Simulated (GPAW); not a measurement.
# Geometry or basis: what sets the conductance of a Au chain with a B atom bridging one bond, part 3 of 3

Aim: the conductance of a Au chain with a B atom bridging one bond after relaxation, and whether geometry, basis or functional moves it most.

GPAW 26.7.0; GPAW LCAO, PAW setups; relaxation of the junction within the symmetry of its start, lead ends held (the session's first sound run).

So far, transmission at the Fermi level (one spin): step 3 (GPAW, dzp, PBE, GPAW) 0.342; step 4 (GPAW, szp: basis = "szp(dzp)", PBE, GPAW) 0.319; step 5 (minimal basis, PBE, GPAW) 0.326; step 6 (LDA in the dzp basis: xc = "LDA") 0.266; step 7 (without the relaxation: geometry = "as built", PBE, GPAW) 0.354.

## Step 10: Density threshold 1e-06, SCF mesh 1×1×1

The Hamiltonian is taken from the last density. The density threshold is one of the tests that end the cycle; the energy must settle too, so a loose value may not be the test that decides. The SCF mesh sets the Fermi level of the repeated cell.

This step: GPAW LCAO, PAW setups; Landauer transmission from Green's functions with principal layers (ASE), zero bias (GPAW 26.7.0).

run.py

```python
import json
import numpy as np
from ase import Atoms
from ase.transport.calculators import TransportCalculator
from gpaw import GPAW, FermiDirac
from gpaw.lcao.tools import get_lcao_hamiltonian
from scipy.linalg import eigh

# The junction with lead layers at both ends, along the third cell vector
device = Atoms(
    ['Au', 'Au', 'Au', 'Au', 'Au', 'Au', 'B', 'Au', 'Au', 'Au', 'Au', 'Au', 'Au'],
    positions=[
        [4.50000, 4.50000, 1.30000],
        [4.50000, 4.50000, 3.90000],
        [4.50000, 4.50000, 6.50000],
        [4.50000, 4.50000, 9.10000],
        [4.50000, 4.50000, 11.70000],
        [4.49887, 4.50000, 14.29703],
        [5.96551, 4.50000, 15.70000],
        [4.49887, 4.50000, 17.10297],
        [4.50000, 4.50000, 19.70000],
        [4.50000, 4.50000, 22.30000],
        [4.50000, 4.50000, 24.90000],
        [4.50000, 4.50000, 27.50000],
        [4.50000, 4.50000, 30.10000]],
    cell=[[9.0, 0.0, 0.0], [0.0, 9.0, 0.0], [0.0, 0.0, 31.4]],
    pbc=True)

# One principal layer of the lead: the first 3 atoms of the device
lead = Atoms(
    ['Au', 'Au', 'Au'],
    positions=[
        [4.50000, 4.50000, 1.30000],
        [4.50000, 4.50000, 3.90000],
        [4.50000, 4.50000, 6.50000]],
    cell=[[9.0, 0.0, 0.0], [0.0, 9.0, 0.0], [0.0, 0.0, 7.8]],
    pbc=True)

settings = dict(mode='lcao', basis='dzp', xc='PBE', h=0.2,
                occupations=FermiDirac(0.1), maxiter=250,
                mixer=dict(beta=0.1, nmaxold=8, weight=100.0),
                convergence=dict(density=1e-06))
energies = np.arange(-2, 2 + 1e-9, 0.025)
eta = 0.0001
n1, n2 = 1, 1
# k and -k transmit alike, so half of the mesh across the current serves
mesh = [(i, j) for i in range(n1) for j in range(n2) if (i, j) <= (-i % n1, -j % n2)]
weights = np.array([1 if (i, j) == (-i % n1, -j % n2) else 2 for i, j in mesh]) / (n1 * n2)

# [... helper functions left out ...]
fermi_lead = ground_state(lead, (1, 1, 15), 'lead.txt')
fermi_device = ground_state(device, (1, 1, 1), 'device.txt')
# [... loop over the mesh left out, but for ...]
        # Shift the lead onto the potential of the device's first layer
        shift = ((H[:, 0, 0] - H0[:, 0, 0]) / S0[0, 0]).real.mean()
# [...]
kT = 8.617333e-5 * 300
bias = [0.1, 0.2, 0.5, 1.0, 1.5, 2.0]
# [... integrals and printing left out ...]
```

Launch:

```console
OMP_NUM_THREADS=1 OPENBLAS_NUM_THREADS=1 python run.py
```

What it wrote:

```text
basis functions: device 193, principal layer 45
Fermi level: lead -4.6465 eV, device -4.3366 eV; lead shifted by -0.0798 eV
largest coupling past the next layer 2.46e-07 eV, largest misfit of the first layer 0.073 eV
  E-E_F (eV)   T (one spin)  [channel counts left out]
    -2.000    1.0063e+00
    -1.975    1.0244e+00
    -1.950    1.0391e+00
    -1.925    1.0508e+00
    -1.900    1.0599e+00
    -1.875    1.0668e+00
    -1.850    1.0721e+00
    -1.825    1.0760e+00
    -1.800    1.0787e+00
    -1.775    1.0806e+00
    -1.750    1.0817e+00
    -1.725    1.0824e+00
    -1.700    1.0827e+00
    -1.675    1.0827e+00
    -1.650    1.0825e+00
    -1.625    1.0823e+00
[...]
1.825    9.4176e-01
     1.850    9.3865e-01
     1.875    9.3522e-01
     1.900    9.3144e-01
     1.925    9.2727e-01
     1.950    9.2267e-01
     1.975    9.1761e-01
     2.000    9.1205e-01
conductance at 300 K: 0.28077 G0 a cell; thermopower -68.41 uV/K
current from the zero-bias T(E) at 0.1 V: 2.1788 uA
current from the zero-bias T(E) at 0.2 V: 4.4297 uA
current from the zero-bias T(E) at 0.5 V: 15.499 uA
current from the zero-bias T(E) at 1.0 V: 45.84 uA
current from the zero-bias T(E) at 1.5 V: 82.268 uA
current from the zero-bias T(E) at 2.0 V: 121.95 uA
```

Wall time 44 s (1 thread of Arm Neoverse V2, shared host); peak memory 1 GiB.

The run finished with changed settings (conv = 1e-06 and scf_mesh = [1, 1, 1]); it serves as a test.

Side by side:

```
                                           quantity   this run  sound run  difference
                                   conductance (G₀)    0.28077    0.33730     -0.0565
largest coupling past the next principal layer (eV)   2.459e-7   2.459e-7     1.1e-12
   largest misfit of the first principal layer (eV)   0.072617   0.035337      0.0373
                    shift that aligns the lead (eV)  -0.079816  -0.011148     -0.0687
         transmission at the Fermi level (one spin)    0.28426    0.34167     -0.0574
```

One result that differs is the largest misfit of the first principal layer, 0.0726 eV against 0.0353 eV.

## Step 11: What came out

```json
{
  "conductance": "0.337 G₀",
  "transmission at the Fermi level, mean of the spins": "0.342"
}
```

In the dzp basis the junction conducts 0.337 G₀ at 300 K, with T = 0.342 a spin at the Fermi level; the sz basis reaches that conductance within 10 %. Relaxation moved atoms by up to 0.0045 Å and took the conductance from 0.349 to 0.337 G₀, as a ratio about as much as the step from dzp to the minimal basis. At the Fermi level one eigenchannel carries the current (0.34). Measured against the first run (dzp), the nearest curve is that of asbuilt (r.m.s. 0.0042) and the farthest that of sz (0.10). Over the compared runs wall time goes from 25 s (sz) to 42 s (dzp), on a shared host. The leads kept an estimated spacing and the cell its length, so the junction may be under some tension or compression. The geometry comes from the orbital basis, which tends to overbind, and kept the symmetry of the start, so a structure of lower symmetry may lie lower. The run had no spin polarisation, so a magnetic state, which chains and small molecules with open shells often have, wasn't tested. Spin-orbit coupling is left out, which matters for the heavy atoms here. Energies count from the junction cell's Fermi level; in the run with T = 0.342 there, the aligned lead's own level lies at -0.011 eV, where T interpolates to 0.305; the finite cell leaves the answer open by at least that much. An evenly spaced straight chain is an idealisation: free chains tend to dimerise, zigzag or, where a band edge lies near the Fermi level, turn magnetic. The currents use the zero-bias T(E) throughout, which holds only while the bias is small against the distance to the nearest feature. The thermopower isn't quoted: it samples T(E) farther from the Fermi level than the conductance does, and the energy grid wasn't tested for it.

[Logs are printed without paths, hosts, clocks, repeated set-up lines and the standing remarks that a program may print on its own settings, such as how far it seeks lower states.]

[Hosts, paths, dates, database ids (printed as entryN), source tags and the programs' standing remarks are cut or masked in the printed files.]
